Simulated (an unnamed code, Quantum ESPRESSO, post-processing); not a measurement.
# Thickness dependence of 1T-CdI2, part 7 of 7

Wanted: polarisability and band edges of 1T-CdI2, layer by layer.

Quantum ESPRESSO 7.5; plane-wave DFT, PBE, GBRV ultrasoft pseudopotentials; geometry by the unnamed code with PAW datasets.

So far. Step 13 (Potential by pp.x, 2 layers): The slope in the vacuum is 0.100 eV/Å for an applied 0.10 V/Å, as it should be. Step 14 (Band structure, 2 layers: no field): Along this path the valence top lies near Γ and the conduction bottom at M.

**21. Bands along a path, 3 layers: no field**

File n3.f0.bands.in:

```
&control
  prefix = 'n3.f0.bands'
  outdir = './out'
  pseudo_dir = './pseudo'
  calculation = 'bands'
  tefield = .true.
  dipfield = .true.
/
&system
  ibrav = 0
  nat = 9
  ntyp = 2
  ecutwfc = 40
  ecutrho = 200
  occupations = 'smearing'
  smearing = 'fd'
  degauss = 0.004
  edir = 3
  emaxpos = 0.97
  eopreg = 0.04
  eamp = 0.0
  nbnd = 43
/
&electrons
  conv_thr = 1e-07
  mixing_beta = 0.4
  electron_maxstep = 120
  mixing_mode = 'local-TF'
/
ATOMIC_SPECIES
  I   126.9045  i_pbe_v1.uspp.F.UPF
  Cd  112.4140  cd_pbe_v1.uspp.F.UPF
CELL_PARAMETERS angstrom
  4.24406226704701 -0.00000000000000 -0.00000000000000
  -2.12203113352350 3.67546573850569 -0.00000000000000
  -0.00000000000000 -0.00000000000000 30.86879797490000
ATOMIC_POSITIONS crystal
  I   0.666666666667 0.333333333333 0.222556478942
  Cd  -0.000000000000 -0.000000000000 0.278798709890
  I   0.333333333333 0.666666666667 0.334847593291
  I   0.666666666667 0.333333333333 0.443991133197
  Cd  0.000000000000 -0.000000000000 0.500003402220
  I   0.333333333333 0.666666666667 0.556015723460
  I   0.666666666667 0.333333333333 0.665148922206
  Cd  0.000000000000 -0.000000000000 0.721197861922
  I   0.333333333333 0.666666666667 0.777440174872
K_POINTS crystal_b
4
  0.0000000000 0.0000000000 0.0000000000 12
  0.5000000000 0.0000000000 0.0000000000 12
  0.3333333333 0.3333333333 0.0000000000 12
  0.0000000000 0.0000000000 0.0000000000 1
```

Launch:

```sh
> cp -r out/n3.f0.save out/n3.f0.bands.save
> cp out/n3.f0.xml out/n3.f0.bands.xml
> OMP_NUM_THREADS=1 mpirun -n 4 pw.x -nk 4 -in n3.f0.bands.in > n3.f0.bands.out
```

The log of the run:

```text
[banner, memory and clock lines left out]
Program PWSCF v.7.5 starts

          URL

     Presently no symmetry can be used with electric field

     Atomic positions and unit cell read from directory:
     ./out/n3.f0.bands.save/

     G-vector sticks info

     bravais-lattice index     =            0
     lattice parameter (alat)  =       8.0201  a.u.
     unit-cell volume          =    3249.4544 (a.u.)^3
     number of atoms/cell      =            9
     number of atomic types    =            2
     number of electrons       =        78.00
     number of Kohn-Sham states=           43
     kinetic-energy cutoff     =      40.0000  Ry
     charge density cutoff     =     200.0000  Ry
     Exchange-correlation= SLA  PW   PBE  PBE
                           (   1   4   3   4   0   0   0)

     celldm(1)=   8.020115  celldm(2)=   0.000000  celldm(3)=   0.000000
     celldm(4)=   0.000000  celldm(5)=   0.000000  celldm(6)=   0.000000

     crystal axes: (cart. coord. in units of alat)
               a(1) = (   1.000000  -0.000000  -0.000000 )
               a(2) = (  -0.500000   0.866025  -0.000000 )
               a(3) = (  -0.000000  -0.000000   7.273408 )

     reciprocal axes: (cart. coord. in units 2 pi/alat)
               b(1) = (  1.000000  0.577350  0.000000 )
               b(2) = (  0.000000  1.154701  0.000000 )
               b(3) = (  0.000000  0.000000  0.137487 )

     PseudoPot. # 1 for I  read from file:
     ./pseudo/i_pbe_v1.uspp.F.UPF
     Pseudo is Ultrasoft + core correction, Zval =  7.0
     Generated by new atomic code, or converted to UPF format
     Using radial grid of  893 points,  6 beta functions with:
                l(1) =   0
                l(2) =   0
                l(3) =   1
                l(4) =   1
                l(5) =   2
                l(6) =   2
     Q(r) pseudized with  8 coefficients,  rinner =    1.500   1.500   1.500
                                                       1.500   1.500

     PseudoPot. # 2 for Cd read from file:
     ./pseudo/cd_pbe_v1.uspp.F.UPF
     Pseudo is Ultrasoft + core correction, Zval = 12.0
     Generated by new atomic code, or converted to UPF format
     Using radial grid of  889 points,  6 beta functions with:
                l(1) =   0
                l(2) =   0
                l(3) =   1
                l(4) =   1
                l(5) =   2
                l(6) =   2
     Q(r) pseudized with  6 coefficients,  rinner =    1.000   1.000   1.000
                                                       1.000   1.000

     atomic species   valence    mass     pseudopotential
     I                 7.00   126.90450     I ( 1.00)
     Cd               12.00   112.41400     Cd( 1.00)

     No symmetry found

   Cartesian axes

     site n.     atom                  positions (alat units)
         1        I      tau(   1) = (   0.5000000   0.2886751   1.6187442  )
         2        Cd     tau(   2) = (   0.0000000   0.0000000   2.0278169  )
         3        I      tau(   3) = (  -0.0000000   0.5773503   2.4354833  )
         4        I      tau(   4) = (   0.5000000   0.2886751   3.2293288  )
         5        Cd     tau(   5) = (   0.0000000  -0.0000000   3.6367289  )
         6        I      tau(   6) = (  -0.0000000   0.5773503   4.0441294  )
         7        I      tau(   7) = (   0.5000000   0.2886751   4.8378997  )
         8        Cd     tau(   8) = (   0.0000000  -0.0000000   5.2455666  )
         9        I      tau(   9) = (  -0.0000000   0.5773503   5.6546399  )

     number of k points=    37  Fermi-Dirac smearing, width (Ry)=  0.0040
                       cart. coord. in units 2pi/alat
        k(    1) = (   0.0000000   0.0000000   0.0000000), wk =   0.0540541
        k(    2) = (   0.0416667   0.0240563   0.0000000), wk =   0.0540541
        k(    3) = (   0.0833333   0.0481125   0.0000000), wk =   0.0540541
        k(    4) = (   0.1250000   0.0721688   0.0000000), wk =   0.0540541
        k(    5) = (   0.1666667   0.0962250   0.0000000), wk =   0.0540541
        k(    6) = (   0.2083333   0.1202813   0.0000000), wk =   0.0540541
        k(    7) = (   0.2500000   0.1443376   0.0000000), wk =   0.0540541
        k(    8) = (   0.2916667   0.1683938   0.0000000), wk =   0.0540541
        k(    9) = (   0.3333333   0.1924501   0.0000000), wk =   0.0540541
        k(   10) = (   0.3750000   0.2165064   0.0000000), wk =   0.0540541
        k(   11) = (   0.4166667   0.2405626   0.0000000), wk =   0.0540541
        k(   12) = (   0.4583333   0.2646189   0.0000000), wk =   0.0540541
        k(   13) = (   0.5000000   0.2886751   0.0000000), wk =   0.0540541
        k(   14) = (   0.4861111   0.3127314   0.0000000), wk =   0.0540541
        k(   15) = (   0.4722222   0.3367877   0.0000000), wk =   0.0540541
        k(   16) = (   0.4583333   0.3608439   0.0000000), wk =   0.0540541
        k(   17) = (   0.4444444   0.3849002   0.0000000), wk =   0.0540541
        k(   18) = (   0.4305556   0.4089564   0.0000000), wk =   0.0540541
        k(   19) = (   0.4166667   0.4330127   0.0000000), wk =   0.0540541
        k(   20) = (   0.4027778   0.4570690   0.0000000), wk =   0.0540541
        k(   21) = (   0.3888889   0.4811252   0.0000000), wk =   0.0540541
        k(   22) = (   0.3750000   0.5051815   0.0000000), wk =   0.0540541
        k(   23) = (   0.3611111   0.5292377   0.0000000), wk =   0.0540541
        k(   24) = (   0.3472222   0.5532940   0.0000000), wk =   0.0540541
        k(   25) = (   0.3333333   0.5773503   0.0000000), wk =   0.0540541
        k(   26) = (   0.3055556   0.5292377   0.0000000), wk =   0.0540541
        k(   27) = (   0.2777778   0.4811252   0.0000000), wk =   0.0540541
        k(   28) = (   0.2500000   0.4330127   0.0000000), wk =   0.0540541
        k(   29) = (   0.2222222   0.3849002   0.0000000), wk =   0.0540541
        k(   30) = (   0.1944444   0.3367877   0.0000000), wk =   0.0540541
        k(   31) = (   0.1666667   0.2886751   0.0000000), wk =   0.0540541
        k(   32) = (   0.1388889   0.2405626   0.0000000), wk =   0.0540541
        k(   33) = (   0.1111111   0.1924501   0.0000000), wk =   0.0540541
        k(   34) = (   0.0833333   0.1443376   0.0000000), wk =   0.0540541
        k(   35) = (   0.0555556   0.0962250   0.0000000), wk =   0.0540541
        k(   36) = (   0.0277778   0.0481125   0.0000000), wk =   0.0540541
        k(   37) = (   0.0000000   0.0000000   0.0000000), wk =   0.0540541

     Dense  grid:   154883 G-vectors     FFT dimensions: (  40,  40, 270)

     Smooth grid:   110833 G-vectors     FFT dimensions: (  36,  36, 240)

     Check: negative core charge=   -0.000002

     The potential is recalculated from file :
[...]
3.5327   3.6514   6.1088

          k = 0.3889 0.4811 0.0000 ( 13904 PWs)   bands (ev):

   -10.7779 -10.7732 -10.7380 -10.7324 -10.7052 -10.7051  -6.8087  -6.7951
    -6.7935  -6.7763  -6.7651  -6.7650  -6.7109  -6.6993  -6.6990  -6.6901
    -6.6796  -6.6796  -6.6313  -6.6201  -6.6201  -3.1351  -3.0898  -3.0790
    -2.1820  -1.9976  -1.8302  -1.6797  -1.5804  -1.4314  -1.2378  -1.1058
    -1.0987  -0.3565  -0.2215  -0.0410   0.0649   0.2327   0.3298   3.3968
     3.5853   3.7573   6.1713

          k = 0.3750 0.5052 0.0000 ( 13888 PWs)   bands (ev):

   -10.7668 -10.7646 -10.7355 -10.7324 -10.7005 -10.7005  -6.7937  -6.7800
    -6.7782  -6.7690  -6.7578  -6.7577  -6.7086  -6.6972  -6.6969  -6.6934
    -6.6829  -6.6829  -6.6465  -6.6351  -6.6350  -3.1296  -3.0734  -3.0502
    -2.1120  -1.9263  -1.7890  -1.7543  -1.6566  -1.4930  -1.3633  -1.2139
    -1.1454  -0.4102  -0.2330  -0.0639   0.0627   0.2317   0.3241   3.3858
     3.6192   3.8404   6.2210

          k = 0.3611 0.5292 0.0000 ( 13882 PWs)   bands (ev):

   -10.7567 -10.7564 -10.7350 -10.7337 -10.6965 -10.6964  -6.7800  -6.7667
    -6.7649  -6.7634  -6.7522  -6.7521  -6.7058  -6.6951  -6.6943  -6.6942
    -6.6842  -6.6841  -6.6620  -6.6505  -6.6502  -3.1277  -3.0616  -3.0259
    -2.0428  -1.8748  -1.8549  -1.7126  -1.6755  -1.5343  -1.4787  -1.3216
    -1.2145  -0.4198  -0.2544  -0.0667   0.0490   0.2399   0.3129   3.3724
     3.6376   3.8976   6.2560

          k = 0.3472 0.5533 0.0000 ( 13882 PWs)   bands (ev):

   -10.7490 -10.7482 -10.7368 -10.7363 -10.6936 -10.6936  -6.7693  -6.7614
    -6.7562  -6.7553  -6.7493  -6.7492  -6.7025  -6.6931  -6.6913  -6.6913
    -6.6822  -6.6819  -6.6765  -6.6650  -6.6645  -3.1279  -3.0550  -3.0101
    -1.9843  -1.9310  -1.7930  -1.7455  -1.6032  -1.5674  -1.5554  -1.4113
    -1.2887  -0.3939  -0.2936  -0.0467   0.0227   0.2565   0.2968   3.3616
     3.6449   3.9293   6.2687

          k = 0.3333 0.5774 0.0000 ( 13884 PWs)   bands (ev):

   -10.7435 -10.7435 -10.7396 -10.7396 -10.6926 -10.6926  -6.7630  -6.7630
    -6.7513  -6.7513  -6.7494  -6.7493  -6.7003  -6.6892  -6.6892  -6.6876
    -6.6876  -6.6763  -6.6763  -6.6758  -6.6758  -3.1284  -3.0532  -3.0049
    -1.9550  -1.9550  -1.7609  -1.7609  -1.6033  -1.5641  -1.5641  -1.4499
    -1.3266  -0.3455  -0.3455  -0.0126  -0.0125   0.2770   0.2770   3.3573
     3.6463   3.9387   6.2694

          k = 0.3056 0.5292 0.0000 ( 13884 PWs)   bands (ev):

   -10.7623 -10.7563 -10.7356 -10.7321 -10.6970 -10.6970  -6.7799  -6.7663
    -6.7646  -6.7616  -6.7501  -6.7501  -6.7104  -6.6994  -6.6993  -6.6858
    -6.6749  -6.6749  -6.6698  -6.6583  -6.6579  -3.1222  -3.0555  -3.0194
    -2.0056  -1.9267  -1.8020  -1.7534  -1.6256  -1.5442  -1.4960  -1.3404
    -1.2017  -0.4583  -0.2358  -0.0749   0.0572   0.2407   0.3144   3.3780
     3.6482   3.9134   6.2181

          k = 0.2778 0.4811 0.0000 ( 13896 PWs)   bands (ev):

   -10.7995 -10.7828 -10.7471 -10.7320 -10.7074 -10.7066  -6.8066  -6.7922
    -6.7901  -6.7669  -6.7556  -6.7555  -6.7191  -6.7081  -6.7080  -6.6794
    -6.6686  -6.6686  -6.6559  -6.6446  -6.6445  -3.0952  -3.0477  -3.0362
    -2.0631  -1.9409  -1.7966  -1.7137  -1.5636  -1.4861  -1.3010  -1.1504
    -0.9939  -0.5371  -0.2503   0.0059   0.0578   0.2617   0.3314   3.4428
     3.6661   3.8672   6.1642

          k = 0.2500 0.4330 0.0000 ( 13912 PWs)   bands (ev):

   -10.8554 -10.8252 -10.7818 -10.7484 -10.7188 -10.7119  -6.8321  -6.8179
    -6.8161  -6.7729  -6.7616  -6.7615  -6.7258  -6.7148  -6.7147  -6.6775
    -6.6668  -6.6668  -6.6562  -6.6434  -6.6424  -3.0496  -3.0162  -3.0145
    -2.0455  -1.9400  -1.8117  -1.5149  -1.4437  -1.4210  -1.0909  -0.9521
    -0.7768  -0.5253  -0.2982   0.0035   0.1492   0.3225   0.3235   3.5470
     3.7071   3.8309   6.1590

          k = 0.2222 0.3849 0.0000 ( 13918 PWs)   bands (ev):

   -10.9282 -10.8855 -10.8371 -10.7744 -10.7324 -10.7164  -6.8523  -6.8387
    -6.8373  -6.7787  -6.7672  -6.7672  -6.7329  -6.7217  -6.7216  -6.6813
    -6.6718  -6.6706  -6.6702  -6.6565  -6.6533  -2.9938  -2.9538  -2.9470
    -1.9391  -1.8600  -1.7394  -1.4416  -1.2837  -1.2744  -0.8889  -0.7603
    -0.5683  -0.4073  -0.2736  -0.0377   0.2307   0.3345   0.3722   3.6790
     3.7690   3.8194   6.2170

          k = 0.1944 0.3368 0.0000 ( 13898 PWs)   bands (ev):

   -11.0135 -10.9603 -10.9071 -10.8041 -10.7494 -10.7237  -6.8672  -6.8540
    -6.8532  -6.7862  -6.7740  -6.7735  -6.7407  -6.7294  -6.7292  -6.6948
    -6.6901  -6.6795  -6.6791  -6.6788  -6.6752  -2.9135  -2.8769  -2.8717
    -1.7490  -1.7062  -1.5756  -1.3934  -1.1734  -1.0529  -0.7039  -0.5771
    -0.3726  -0.2275  -0.1606  -0.0271   0.1915   0.3946   0.4226   3.8190
     3.8427   3.8465   6.3072

          k = 0.1667 0.2887 0.0000 ( 13862 PWs)   bands (ev):

   -11.1050 -11.0435 -10.9857 -10.8355 -10.7693 -10.7342  -6.8784  -6.8654
    -6.8650  -6.8006  -6.7865  -6.7846  -6.7495  -6.7381  -6.7379  -6.7163
    -6.7033  -6.7005  -6.6999  -6.6904  -6.6904  -2.8529  -2.8040  -2.7909
    -1.4988  -1.4927  -1.3304  -1.2361  -1.0550  -0.8627  -0.5479  -0.4046
    -0.1869  -0.0310  -0.0098   0.0510   0.1531   0.3952   0.4925   3.8862
     3.9306   3.9598   6.3403

          k = 0.1389 0.2406 0.0000 ( 13840 PWs)   bands (ev):

   -11.1959 -11.1279 -11.0660 -10.8669 -10.7907 -10.7467  -6.8877  -6.8749
    -6.8747  -6.8250  -6.8094  -6.8058  -6.7600  -6.7484  -6.7481  -6.7284
    -6.7168  -6.7158  -6.7118  -6.7011  -6.7011  -2.8603  -2.7549  -2.6877
    -1.2398  -1.2051  -1.0229  -0.9602  -0.8704  -0.6972  -0.4409  -0.2474
    -0.0234   0.0906   0.1555   0.1730   0.2147   0.3907   0.5301   3.9637
     4.0022   4.0399   6.1681

          k = 0.1111 0.1925 0.0000 ( 13848 PWs)   bands (ev):

   -11.2797 -11.2068 -11.1417 -10.8964 -10.8116 -10.7600  -6.8965  -6.8838
    -6.8837  -6.8539  -6.8387  -6.8354  -6.7723  -6.7602  -6.7599  -6.7322
    -6.7210  -6.7207  -6.7195  -6.7088  -6.7088  -2.9029  -2.7366  -2.5978
    -0.9479  -0.9254  -0.6760  -0.6188  -0.6052  -0.5207  -0.3507  -0.1191
     0.0966   0.1687   0.2791   0.3200   0.3504   0.4175   0.5416   4.0034
     4.0249   4.0503   6.0842

          k = 0.0833 0.1443 0.0000 ( 13788 PWs)   bands (ev):

   -11.3508 -11.2743 -11.2068 -10.9220 -10.8304 -10.7724  -6.9050  -6.8923
    -6.8922  -6.8806  -6.8666  -6.8648  -6.7850  -6.7724  -6.7719  -6.7314
    -6.7240  -6.7203  -6.7203  -6.7131  -6.7131  -2.9557  -2.7413  -2.5340
    -0.7996  -0.5960  -0.3629  -0.3402  -0.3003  -0.2364  -0.1369  -0.0177
     0.1889   0.2622   0.3364   0.4453   0.4600   0.5008   0.5441   3.8230
     3.9596   4.1084   5.8443

          k = 0.0556 0.0962 0.0000 ( 13800 PWs)   bands (ev):

   -11.4047 -11.3258 -11.2566 -10.9419 -10.8453 -10.7825  -6.9125  -6.9015
    -6.8997  -6.8997  -6.8885  -6.8880  -6.7956  -6.7826  -6.7818  -6.7294
    -6.7260  -6.7184  -6.7183  -6.7151  -6.7150  -3.0021  -2.7556  -2.4960
    -0.7707  -0.3651  -0.1113  -0.0766   0.0382   0.0384   0.1079   0.1245
     0.2850   0.3646   0.3912   0.4919   0.5274   0.5798   0.5829   3.5530
     3.8128   4.1086   5.4911

          k = 0.0278 0.0481 0.0000 ( 13787 PWs)   bands (ev):

   -11.4383 -11.3580 -11.2879 -10.9544 -10.8548 -10.7891  -6.9177  -6.9149
    -6.9050  -6.9049  -6.9022  -6.9021  -6.8025  -6.7893  -6.7882  -6.7276
    -6.7267  -6.7166  -6.7166  -6.7158  -6.7157  -3.0329  -2.7686  -2.4774
    -0.7806  -0.2780   0.1196   0.1662   0.1938   0.2062   0.2719   0.2736
     0.3313   0.4892   0.4932   0.5465   0.5658   0.6124   0.6300   3.3060
     3.6577   4.0655   5.2245

          k = 0.0000 0.0000 0.0000 ( 13713 PWs)   bands (ev):

   -11.4497 -11.3689 -11.2985 -10.9587 -10.8580 -10.7914  -6.9196  -6.9196
    -6.9068  -6.9068  -6.9068  -6.9068  -6.8048  -6.7915  -6.7904  -6.7269
    -6.7269  -6.7159  -6.7159  -6.7159  -6.7159  -3.0436  -2.7736  -2.4719
    -0.7871  -0.2589   0.2232   0.2232   0.2732   0.2844   0.2844   0.3363
     0.3363   0.5298   0.5298   0.6000   0.6000   0.6381   0.6381   3.2036
     3.5905   4.0394   5.1239

     XML data file, pseudopotentials, collected wavefunctions

[key lines of the parts left out:]
Dipole field          0.0000 Ry au,
```

Numbers from this step:

* dipole along the normal: 0 e·Å
* valence top, on the run's zero: 0.6479 eV
* conduction bottom, on the run's zero: 2.974 eV
* gap by band count: 2.326 eV

Band numbers count within the set of bands kept for display. The electronic bands at the labelled points (eV, zero at the highest filled level of the SCF mesh; v1 is the highest filled band, c1 the lowest empty one):

```tsv
point	v4	v3	v2	v1	c1	c2	c3	c4
Γ	-0.04	-0.04	0.00	0.00	2.57	2.95	3.40	4.49
halfway	-0.24	-0.22	-0.12	-0.04	2.97	3.19	3.39	5.05
M	-0.48	-0.40	-0.26	-0.15	2.34	2.41	2.57	4.96
halfway	-0.61	-0.57	-0.39	-0.31	2.75	2.82	2.89	5.40
K	-0.65	-0.65	-0.36	-0.36	2.72	3.01	3.30	5.63
halfway	-0.59	-0.49	-0.24	-0.15	3.25	3.29	3.32	5.70
Γ	-0.04	-0.04	0.00	0.00	2.57	2.95	3.40	4.49
```

Along this path the valence top lies near Γ and the conduction bottom at M.

**22. The series side by side**

All levels:

```tsv
level	sheet polarisability (Å)	gap without a field (eV)	vacuum over the valence top of the mesh (eV)
1 layer	5.394	2.478	6.427
2 layers	10.91	2.346	6.263
3 layers	-	2.326	-
```

**23. The arithmetic**

From 1 to 2 layers, over the growth of the distance between the outermost mean planes: (10.912 − 5.394) Å / 6.831 Å = 0.808 = 1 − 1/ε, so ε = 5.2.

**24. What came out**

```
4πα/A of 1 layer                         : 5.39 Å
gap along the path, 1 layer              : 2.48 eV
Kohn-Sham ionisation potential, 1 layer  : 6.42 eV
4πα/A of 2 layers                        : 10.91 Å
gap along the path, 2 layers             : 2.35 eV
Kohn-Sham ionisation potential, 2 layers : 6.26 eV
```

The sheet polarisability 4πα/A grows as 5.39 and 10.91 Å for 1 and 2 layers (PBE, GBRV ultrasoft). The last layer adds 6.83 Å between the outermost mean planes and 5.52 Å of 4πα/A; 1 − 1/ε = 0.808 gives ε = 5.2 along the normal for the stacked crystal at this spacing. The gap runs 2.48 and 2.35 eV. The single layer was relaxed under plain PBE (a = 4.333 Å), the stacks with a dispersion correction (a = 4.245 Å for two layers), so the first step mixes stacking with a strain of -2.0 %. The nearest atoms of neighbouring layers lie 4.16 Å apart. With 1 − 1/ε so near one, ε is touchy: 0.1 Å more spacing would give ε = 4.9. One stacking was chosen. The ions are clamped in the field. Semilocal gaps are too small and shrink less with thickness than quasiparticle gaps, which also feel the screening by neighbours. Spin-orbit coupling is left out; depending on the atoms that carry the levels of interest, it can split and shift them by tens to hundreds of meV.

[Logs are printed without paths, hosts, clocks, repeated set-up lines and the standing remarks that a program may print on its own settings, such as how far it seeks lower states.]

[Hosts, paths, dates, database ids (printed as entryN), source tags and the programs' standing remarks are cut or masked in the printed files.]

[Maps of the electrostatic potential energy from the unnamed code leave out the sawtooth potential of an applied field or a dipole correction, so their vacuum need not be flat; planar profiles and work functions include it.]
